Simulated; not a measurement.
## What other settings do to the phonons of (GaP)1(GaAs)3 [001] superlattice, started as zinc blende

Aim: a phonon run on (GaP)1(GaAs)3 [001] superlattice, started as zinc blende at the usual settings, then tests of other inputs against it.

Calculated with an electronic-structure code; DFT PBEsol, scalar-relativistic, plane waves, PAW.

The structure was built from a prototype and need not be the compound's stable phase.

### Step 1. Set-up

Symmetry: P-4m2, No. 115, tetragonal system. The conventional cell has a = 3.962 Å, b = 3.962 Å, c = 11.204 Å, α = 90.00°, β = 90.00°, γ = 90.00°. As has 4 Ga at 2.44 Å nearest. Nearest to As lie 4 Ga at 2.44 Å. Ga has 2 P at 2.38 Å and 2 As at 2.44 Å nearest. Nearest to Ga lie 4 As at 2.44 Å. P has 4 Ga at 2.38 Å nearest. Farther neighbours are not listed.

### Step 2. Linear response at the zone centre

The cell comes from relaxations at this level that are not shown. The zone centre is the only wavevector solved here; it holds the modes that light can see, as far as symmetry allows. The response to a homogeneous field gives the Born charges and the dielectric tensor, and its change with displacement the Raman tensors.

input.yaml reads:

```yaml
crystal:
  lattice:
    - [2.8014445176, 2.8014445176, 0.0]
    - [-2.8014445176, 2.8014445176, 0.0]
    - [0.0, 0.0, 11.2040692869]
  atoms:
    - { symbol: As, position: [1.0, 0.5, 0.3705579198] }
    - { symbol: As, position: [0.5, 1.0, 0.625] }
    - { symbol: As, position: [1.0, 0.5, 0.8794420802] }
    - { symbol: Ga, position: [0.0, 0.0, 0.0067124376] }
    - { symbol: Ga, position: [0.5, 0.5, 0.2432875624] }
    - { symbol: Ga, position: [0.0, 0.0, 0.4976673345] }
    - { symbol: Ga, position: [0.5, 0.5, 0.7523326655] }
    - { symbol: P, position: [0.5, 1.0, 0.125] }
kpoints:
  mp_grid: { grid: [8, 8, 2] }
hamiltonian:
  xc: pbesol
scf:
  occupations: { method: fixed }
output:
  eigenvalues: true
phonons:
  method: dfpt
  dielectric: true
  rigid_motions: translations
  raman: true
```

Launch:

```sh
$ dft run input.yaml --threads 8 --pin off --max-ram 14336MiB --backend cpu --events-out ev --progress --plain --runs-dir out
```

Numbers of over 12 decimals in the logs are rounded to 6 here.

What it wrote:

```text
Engine: dft, aarch64-unknown-linux-gnu
Pseudopotentials: kind: paw
Pseudopotential: As, paw, valence charge 15, recommended cutoff 420 eV (normal), As.paw
Pseudopotential: Ga, paw, valence charge 13, recommended cutoff 420 eV (normal), Ga.paw
Pseudopotential: P, paw, valence charge 5, recommended cutoff 420 eV (normal), P.paw
Functional definition: PBEsol
  exchange = pbesol_x
  correlation = pbesol_c
Crystal: 8 atoms, lattice volume = 175.861 Å³
Basis set: ecut = 420 eV, 3413 PW (Γ), exchange–correlation on 60×60×160 points (8 copies of the dense FFT grid, shifted against one another)
Bands: 62, of which v1, the nominal top of the filled ones, is band 51 counted from 1 (50 counted from 0)
Symmetry: 8 space group operations
k-points: 68 of 128 (irreducible under 1 space group operation, time reversal used)
Non-local potential: As, projectors of the file, l = 0: 2, l = 1: 2, l = 2: 3, l = 3: 1
Non-local potential: Ga, projectors of the file, l = 0: 2, l = 1: 2, l = 2: 3, l = 3: 1
Non-local potential: P, projectors of the file, l = 0: 2, l = 1: 2, l = 2: 2
PAW form: soft (Blöchl's): semilocal exchange-correlation on the pseudo side does not see the compensation charge
PAW frozen core: As, regenerated for the run's functional, and the local potential with it (the file was generated under x = pbe(κ = 0.804, μ = 0.219515), c = pbe(β = 0.066725))
PAW frozen core: Ga, regenerated for the run's functional, and the local potential with it (the file was generated under x = pbe(κ = 0.804, μ = 0.219515), c = pbe(β = 0.066725))
PAW frozen core: P, regenerated for the run's functional, and the local potential with it (the file was generated under x = pbe(κ = 0.804, μ = 0.219515), c = pbe(β = 0.066725))
PAW one-centre angular grid: As, 590 points (default); XC on 64 Gauss nodes
PAW one-centre angular grid: Ga, 590 points (default); XC on 64 Gauss nodes
PAW one-centre angular grid: P, 110 points (default); XC on 64 Gauss nodes
Initial density: superposition of atomic densities (neutral atoms: chi_scale 0, normalization atom), corrected by the library's trained network
Initial wavefunctions: pseudopotential atomic-orbital guess
Functional: x = pbesol(κ = 0.804, μ = 0.123457), c = pbesol(β = 0.046)
SCF iter   1: F=—  HF=-30154.600865 eV  |F-HF|=—  |Δ(HF+E_count)|=         —  Δρ=3.67e-3  dr2=3.87e-2  ethr=1.77e-3  ⟨swp⟩=5.2  Hψ=13492  notcnv=0  defer=518
preconditioner: auto → Resta (q_TF=auto, 2.492 Å⁻¹)  ε∞=3.7  [insulator: Δε(μ)=0.715 eV  Ē_g=14.403 eV  n_scr=48 (ndim 8)  ℏωp=23.8 eV  f_vac=0.065  ε∞_Penn≈3.7]
SCF iter   2: F=—  HF=-30154.584846 eV  |F-HF|=—  |Δ(HF+E_count)|=   1.60e-2  Δρ=1.83e-3  dr2=8.86e-3  ethr=3.80e-5  ⟨swp⟩=3.2  Hψ=7888  notcnv=0  defer=612
SCF iter   3: F=—  HF=-30154.583603 eV  |F-HF|=—  |Δ(HF+E_count)|=   1.24e-3  Δρ=5.96e-4  dr2=1.03e-3  ethr=8.69e-6  ⟨swp⟩=2.6  Hψ=6041  notcnv=0  defer=610
SCF iter   4: F=—  HF=-30154.583652 eV  |F-HF|=—  |Δ(HF+E_count)|=   4.88e-5  Δρ=2.72e-4  dr2=2.07e-4  ethr=1.01e-6  ⟨swp⟩=2.0  Hψ=6447  notcnv=0  defer=606
SCF iter   5: F=—  HF=-30154.583650 eV  |F-HF|=—  |Δ(HF+E_count)|=   2.12e-6  Δρ=1.35e-4  dr2=2.81e-5  ethr=2.03e-7  ⟨swp⟩=2.0  Hψ=6301  notcnv=0  defer=552
SCF iter   6: F=—  HF=-30154.583678 eV  |F-HF|=—  |Δ(HF+E_count)|=   2.86e-5  Δρ=3.08e-5  dr2=1.81e-6  ethr=2.76e-8  ⟨swp⟩=2.0  Hψ=6299  notcnv=0  defer=543
SCF iter   7: F=—  HF=-30154.583681 eV  |F-HF|=—  |Δ(HF+E_count)|=   2.58e-6  Δρ=7.96e-6  dr2=1.39e-7  ethr=1.77e-9  ⟨swp⟩=2.3  Hψ=6406  notcnv=0  defer=543
SCF iter   8: F=—  HF=-30154.583681 eV  |F-HF|=—  |Δ(HF+E_count)|=   1.38e-7  Δρ=2.10e-6  dr2=2.16e-8  ethr=1.36e-10  ⟨swp⟩=2.8  Hψ=7569  notcnv=0  defer=543
SCF iter   9: F=—  HF=-30154.583681 eV  |F-HF|=—  |Δ(HF+E_count)|=  5.35e-10  Δρ=1.08e-6  dr2=1.14e-9  ethr=2.12e-11  ⟨swp⟩=2.2  Hψ=7335  notcnv=0  defer=543
SCF iter  10: F=-30154.583681 eV  HF=-30154.583681 eV  |F-HF|=3.27e-11  |Δ(HF+E_count)|=   1.15e-9  Δρ=1.52e-7  dr2=5.76e-11  ethr=1.00e-12  ⟨swp⟩=14.9  Hψ=32931  notcnv=0
SCF 1 converged in 10 iterations: F = -30154.583681 eV  dr2 = 5.76e-11
  greatest PAW one-centre occupation: 0.999 electrons in one spin orbital (limit 2), on the As atom at site 1 (counted from 0), in its partial waves of l = 2
DFPT response loops at Γ: preconditioner auto → Resta (q_TF=auto, 2.492 Å⁻¹)  ε∞=9.1 (no band partly filled); β = 1.00, the filter's whole step (`scf.mixing.beta` (0.50) is not read by the response loops at its default; to damp them type it under 1.00, their step now; it binds the ground state too); Broyden in place of MSR1
── the response to a field inside a basis, on 14×14×6 k-points: an SCF that follows is theirs, and a resumed run solves both again ──
Bands: 52, of which v1, the nominal top of the filled ones, is band 51 counted from 1 (50 counted from 0)
k-points: 84
Initial density: handed on by an earlier stage of this run
Initial wavefunctions: pseudopotential atomic-orbital guess (no wavefunctions were taken with the density)
Eigensolver: Dense (84 Hₖ)
SCF iter   1: F=—  HF=-30154.305955 eV  |F-HF|=—  |Δ(HF+E_count)|=         —  Δρ=4.98e-4  dr2=2.38e-4  ethr=1.00e-1
preconditioner: auto → Resta (q_TF=auto, 2.492 Å⁻¹)  ε∞=4.6  [insulator: Δε(μ)=0.774 eV  Ē_g=12.467 eV  n_scr=48 (ndim 8)  ℏωp=23.8 eV  f_vac=0.047  ε∞_Penn≈4.6]
SCF iter   2: F=—  HF=-30154.305953 eV  |F-HF|=—  |Δ(HF+E_count)|=   1.91e-6  Δρ=2.57e-4  dr2=6.67e-5  ethr=2.34e-7
SCF iter   3: F=—  HF=-30154.305980 eV  |F-HF|=—  |Δ(HF+E_count)|=   2.66e-5  Δρ=1.23e-4  dr2=1.98e-5  ethr=6.54e-8
SCF iter   4: F=—  HF=-30154.305988 eV  |F-HF|=—  |Δ(HF+E_count)|=   8.42e-6  Δρ=2.50e-5  dr2=1.67e-6  ethr=1.94e-8
SCF iter   5: F=—  HF=-30154.305989 eV  |F-HF|=—  |Δ(HF+E_count)|=   8.54e-7  Δρ=1.15e-5  dr2=3.26e-7  ethr=1.64e-9
SCF iter   6: F=—  HF=-30154.305989 eV  |F-HF|=—  |Δ(HF+E_count)|=   2.01e-7  Δρ=2.77e-6  dr2=2.89e-8  ethr=3.20e-10
SCF iter   7: F=—  HF=-30154.305989 eV  |F-HF|=—  |Δ(HF+E_count)|=   6.05e-9  Δρ=9.52e-7  dr2=2.08e-9  ethr=2.83e-11
SCF iter   8: F=—  HF=-30154.305989 eV  |F-HF|=—  |Δ(HF+E_count)|=   1.11e-9  Δρ=3.88e-7  dr2=2.49e-10  ethr=2.04e-12
SCF iter   9: F=—  HF=-30154.305989 eV  |F-HF|=—  |Δ(HF+E_count)|=  7.28e-12  Δρ=2.16e-7  dr2=5.40e-11  ethr=1.00e-12
SCF iter  10: F=-30154.305989 eV  HF=-30154.305989 eV  |F-HF|=3.64e-12  |Δ(HF+E_count)|=  5.82e-11  Δρ=4.38e-8  dr2=4.96e-12  ethr=1.00e-12
SCF 1 converged in 10 iterations: F = -30154.305989 eV  dr2 = 4.96e-12
[...]
k-point 2: bands = [... 47 lower, 6.3131, 6.4480, 7.4058, 7.7780, 9.3494, 9.5927, 10.0340, 10.3123, ... 7 higher]
  k-point 67: bands = [... 47 lower, 4.6840, 4.6928, 4.7867, 4.8070, 10.1469, 10.2983, 10.3555, 10.5246, ... 7 higher]
--- Phonons (Γ-DFPT): 10 representative perturbations + reference, on 68 of 128 k-points (Σ response iterations 38) ---
  k mesh reduced under 1 symmetry operation, with k and −k counted as one. Each operation leaves every solved perturbation unchanged. A smaller set is not considered because the run solves the response to a homogeneous field
  ASR residual: 8.074e-5 → 0.000e0 eV/Å²; symmetrization residual: 2.429e-5 eV/Å²
  ASR residual per site (eV/Å²): 8.07e-5 4.31e-5 8.07e-5 7.79e-5 7.79e-5 6.46e-5 6.46e-5 6.06e-5
  Γ frequencies (cm⁻¹): 0.00 0.00 0.00 67.52 67.52 68.74 68.74 84.92 84.92 130.92 141.19 233.96 235.12 251.56 251.56 254.07 254.07 263.20 263.20 269.92 275.81 337.19 337.19 349.25
  ε∞ (high-frequency dielectric tensor):
       13.029824     0.000000     0.000000
        0.000000    13.029824    -0.000000
        0.000000    -0.000000    12.933792
  ε⁰ (static dielectric tensor: ions relaxed, cell fixed):
       15.023428     0.000000     0.000000
        0.000000    15.023428     0.000000
        0.000000     0.000000    14.891927
  ε⁰ − ε∞ (ionic part):
        1.993604     0.000000     0.000000
        0.000000     1.993604     0.000000
        0.000000     0.000000     1.958135
  softest optical mode at Γ: 67.52 cm⁻¹; the repairs (sum rule, projections) moved no ω² at Γ by more than (2.38 cm⁻¹)²
  Born effective charges Z* (e; rows j = field, columns β = displacement):
    site 0:
        -1.99924   -0.03892   -0.00000
        -0.03892   -1.99924    0.00000
        -0.00000    0.00000   -2.09347
    site 1:
        -2.02798    0.00000   -0.00000
        -0.00000   -2.02798    0.00000
         0.00000    0.00000   -2.03630
    site 2:
        -1.99924    0.03892   -0.00000
         0.03892   -1.99924    0.00000
         0.00000    0.00000   -2.09347
    site 3:
         2.17286   -0.05157   -0.00000
        -0.05157    2.17286   -0.00000
        -0.00000   -0.00000    2.15458
    site 4:
         2.17286    0.05157    0.00000
         0.05157    2.17286   -0.00000
         0.00000   -0.00000    2.15458
    site 5:
         2.05308    0.02901    0.00000
         0.02901    2.05308   -0.00000
        -0.00000   -0.00000    2.06476
    site 6:
         2.05308   -0.02901   -0.00000
        -0.02901    2.05308   -0.00000
         0.00000   -0.00000    2.06476
    site 7:
        -2.42540   -0.00000    0.00000
         0.00000   -2.42540    0.00000
        -0.00000    0.00000   -2.21544
  Z* charge neutrality: 7.443e-2 e pre-enforcement
  solved inside a basis spanned on kpoints, on 14×14×6 k-points transformed towards the longest dipole, which do not settle them: ε∞ is read to err by 2.0e-1, Z* by 1.1e-1 e (field_mesh: kpoints solves on kpoints); Z* is corrected for what the basis lacks
  Raman tensors (in the event stream and the table raman_tensors.tsv): an entry may err by 2.3e0 Å², one of the second-order susceptibility by 1.8e1 pm/V (basis, points and sum rule); their sum over the sites missed zero by 1.281e-2 Å² ahead of its enforcement
  optical modes at Γ without the LO–TO term, one row a degenerate level:
      ω (cm⁻¹)  modes    IR ((D/Å)²/amu)  static Raman (Å⁴/amu)  depolarisation
         67.52      2             0.0001                 0.1433           0.750
         68.74      2             0.0001                 0.0069           0.750
         84.92      2             0.0050                 5.6252           0.750
        130.92      1             0.0000                65.4381           0.010
        141.19      1             0.0132                 8.2940           0.750
        233.96      1             0.6459               119.9636           0.750
        235.12      1             0.0000               135.0812           0.002
        251.56      2             0.0004                 0.8653           0.750
        254.07      2             0.0358                 4.2030           0.750
        263.20      2            14.3724              2693.8171           0.750
        269.92      1             7.8717              1642.4691           0.750
        275.81      1             0.0000               133.7038           0.001
        337.19      2            13.6399              1509.9082           0.750
        349.25      1             4.9945               342.8703           0.750
  optical modes at Γ + LO–TO along q̂ = [1.0000, 0.0000, 0.0000]:
      ω (cm⁻¹)  modes    IR ((D/Å)²/amu)  static Raman (Å⁴/amu)  depolarisation
         67.52      1             0.0001                 0.0716           0.750
         67.52      1             0.0000                 0.0585           0.750
         68.74      1             0.0001                 0.0034           0.750
         68.74      1             0.0000                 0.0011           0.750
         84.92      1             0.0025                 2.8126           0.750
         84.93      1             0.0019                 2.3135           0.750
        130.92      1             0.0000                65.4381           0.010
        141.19      1             0.0132                 8.2940           0.750
        233.96      1             0.6459               119.9636           0.750
        235.12      1             0.0000               135.0812           0.002
        251.56      1             0.0002                 0.4326           0.750
        251.56      1             0.0000                 0.5241           0.750
        254.07      1             0.0179                 2.1015           0.750
        254.08      1             0.0028                 0.4333           0.750
        263.20      1             7.1862              1346.9086           0.750
        269.92      1             7.8717              1642.4691           0.750
        273.91      1             5.2043              2068.6458           0.750
        275.81      1             0.0000               133.7038           0.001
        337.19      1             6.8199               754.9541           0.750
        347.84      1             8.8179              2448.5693           0.750
        349.25      1             4.9945               342.8703           0.750
  optical modes at Γ + LO–TO along q̂ = [0.0000, 1.0000, 0.0000]:
      ω (cm⁻¹)  modes    IR ((D/Å)²/amu)  static Raman (Å⁴/amu)  depolarisation
         67.52      1             0.0001                 0.0716           0.750
         67.52      1             0.0000                 0.0585           0.750
         68.74      1             0.0001                 0.0034           0.750
         68.74      1             0.0000                 0.0011           0.750
         84.92      1             0.0025                 2.8126           0.750
[...]
optical modes at Γ + LO–TO along q̂ = [0.0000, 0.0000, 1.0000]:
      ω (cm⁻¹)  modes    IR ((D/Å)²/amu)  static Raman (Å⁴/amu)  depolarisation
[...]
84.92      2             0.0050                 5.6252           0.750
        130.92      1             0.0000                65.4381           0.010
        141.22      1             0.0091                10.1138           0.750
        234.83      1             0.2903               109.7535           0.750
        235.12      1             0.0000               135.0812           0.002
        251.56      2             0.0004                 0.8653           0.750
        254.07      2             0.0358                 4.2030           0.750
        263.20      2            14.3724              2693.8171           0.750
        275.81      1             0.0000               133.7038           0.001
        282.22      1             6.5259              2846.4934           0.750
        337.19      2            13.6399              1509.9082           0.750
        356.99      1             6.6999              1495.6455           0.750
[key lines of the parts left out:]
SCF converged after 10 iterations
Free energy (F): -30154.583681 eV
Fermi energy:    7.838577 eV
```

The job ended after 17 min (8 threads of Arm Neoverse V2, shared host; peak memory 4.6 GiB; 2.1 h of CPU time).

In the SCF lines HF is the Harris–Foulkes energy and dr2 the Hartree energy of the density residual, in eV; the loop may stop once dr2 is under the threshold and the program's other checks hold. Hψ counts applications of the Hamiltonian.

Numbers from this step:

| Property | Result |
| --- | --- |
| gap on the k-mesh | 0.7255 eV |
| volume per atom | 21.98 Å³ |
| sum-rule residual before enforcement | 8.07e-5 eV/Å² |
| miss of the charge sum rule | 0.07443 e |
| estimated error of the dielectric tensor | 0.2021 |
| estimated error of the Born charges | 0.1131 e |
| point group | -42m |
| highest optical mode at the zone centre (no LO-TO term) | 349.2 cm⁻¹ |
| lowest optical zone-centre mode | 67.52 cm⁻¹ |
| mean high-frequency dielectric constant | 13.00 |
| largest Born charge (third of the trace) | -2.355 e |
| mean static dielectric constant | 14.98 |
| top of the zone-centre spectrum with the field | 357.0 cm⁻¹ |

Without the LO-TO term. Patterns of degenerate modes are one choice out of their space. The modes at Γ (shares of kinetic energy by element, %):

```
mode  frequency (cm⁻¹)  symmetry  As %  Ga %  P %
   1               0.0  acoustic    42    52    6
   2               0.0  acoustic    42    52    6
   3               0.0  acoustic    42    52    6
   4              67.5         E    45    54    1
   5              67.5         E    45    54    1
   6              68.7         E    42    56    2
   7              68.7         E    42    56    2
   8              84.9         E    12    72   16
   9              84.9         E    12    72   16
  10             130.9        A1    54    46    0
  11             141.2        B2    32    58   10
  12             234.0        B2    79    15    6
  13             235.1        A1     0   100    0
  14             251.6         E    55    45    0
  15             251.6         E    55    45    0
  16             254.1         E    53    47    0
  17             254.1         E    53    47    0
  18             263.2         E    50    50    1
  19             263.2         E    50    50    1
  20             269.9        B2    47    53    0
  21             275.8        A1    46    54    0
  22             337.2         E     0    24   76
  23             337.2         E     0    24   76
  24             349.2        B2     1    22   77
```

Displacements in mode 5 (67.5 cm⁻¹), the largest set to 1:
```
As1 -0.58  1.00  0.00
As2 -0.12  0.07  0.00
As3  0.52 -0.97  0.00
Ga4  0.87 -0.80  0.00
Ga5  0.36  0.11  0.00
Ga6 -0.90  0.90  0.00
Ga7 -0.25 -0.26  0.00
P8   0.26 -0.15  0.00
```

Displacements in mode 7 (68.7 cm⁻¹), the largest set to 1:
```
As1  0.41 -0.35  0.00
As2 -0.94  0.74  0.00
As3  0.28 -0.19  0.00
Ga4  0.40 -0.31  0.00
Ga5  0.39 -0.31  0.00
Ga6  0.24 -0.47  0.00
Ga7 -0.92  1.00  0.00
P8   0.35 -0.27  0.00
```

Before it was imposed, the acoustic sum rule was missed by 8.1e-5 eV/Å² and the charge sum rule by 0.074 e. The charge miss is large and points to the mesh or the basis. The lowest optical mode is real, 67.5 cm⁻¹.

The log warns of the k mesh: “the force constants stand on the 8×8×2 k-mesh, whose period is 7.38 times the interband length at k = (0.0000, 0.0000, 0.0000), direct gap 0.725 eV, under 14: take them and everything formed from them as unconverged”.

(Continued in part 2 of 2.)

[Logs are printed without paths, hosts, clocks, repeated set-up lines and the standing remarks that a program may print on its own settings, such as how far it seeks lower states.]

[Hosts, paths, dates, database ids (printed as entryN), source tags and the programs' standing remarks are cut or masked in the printed files.]
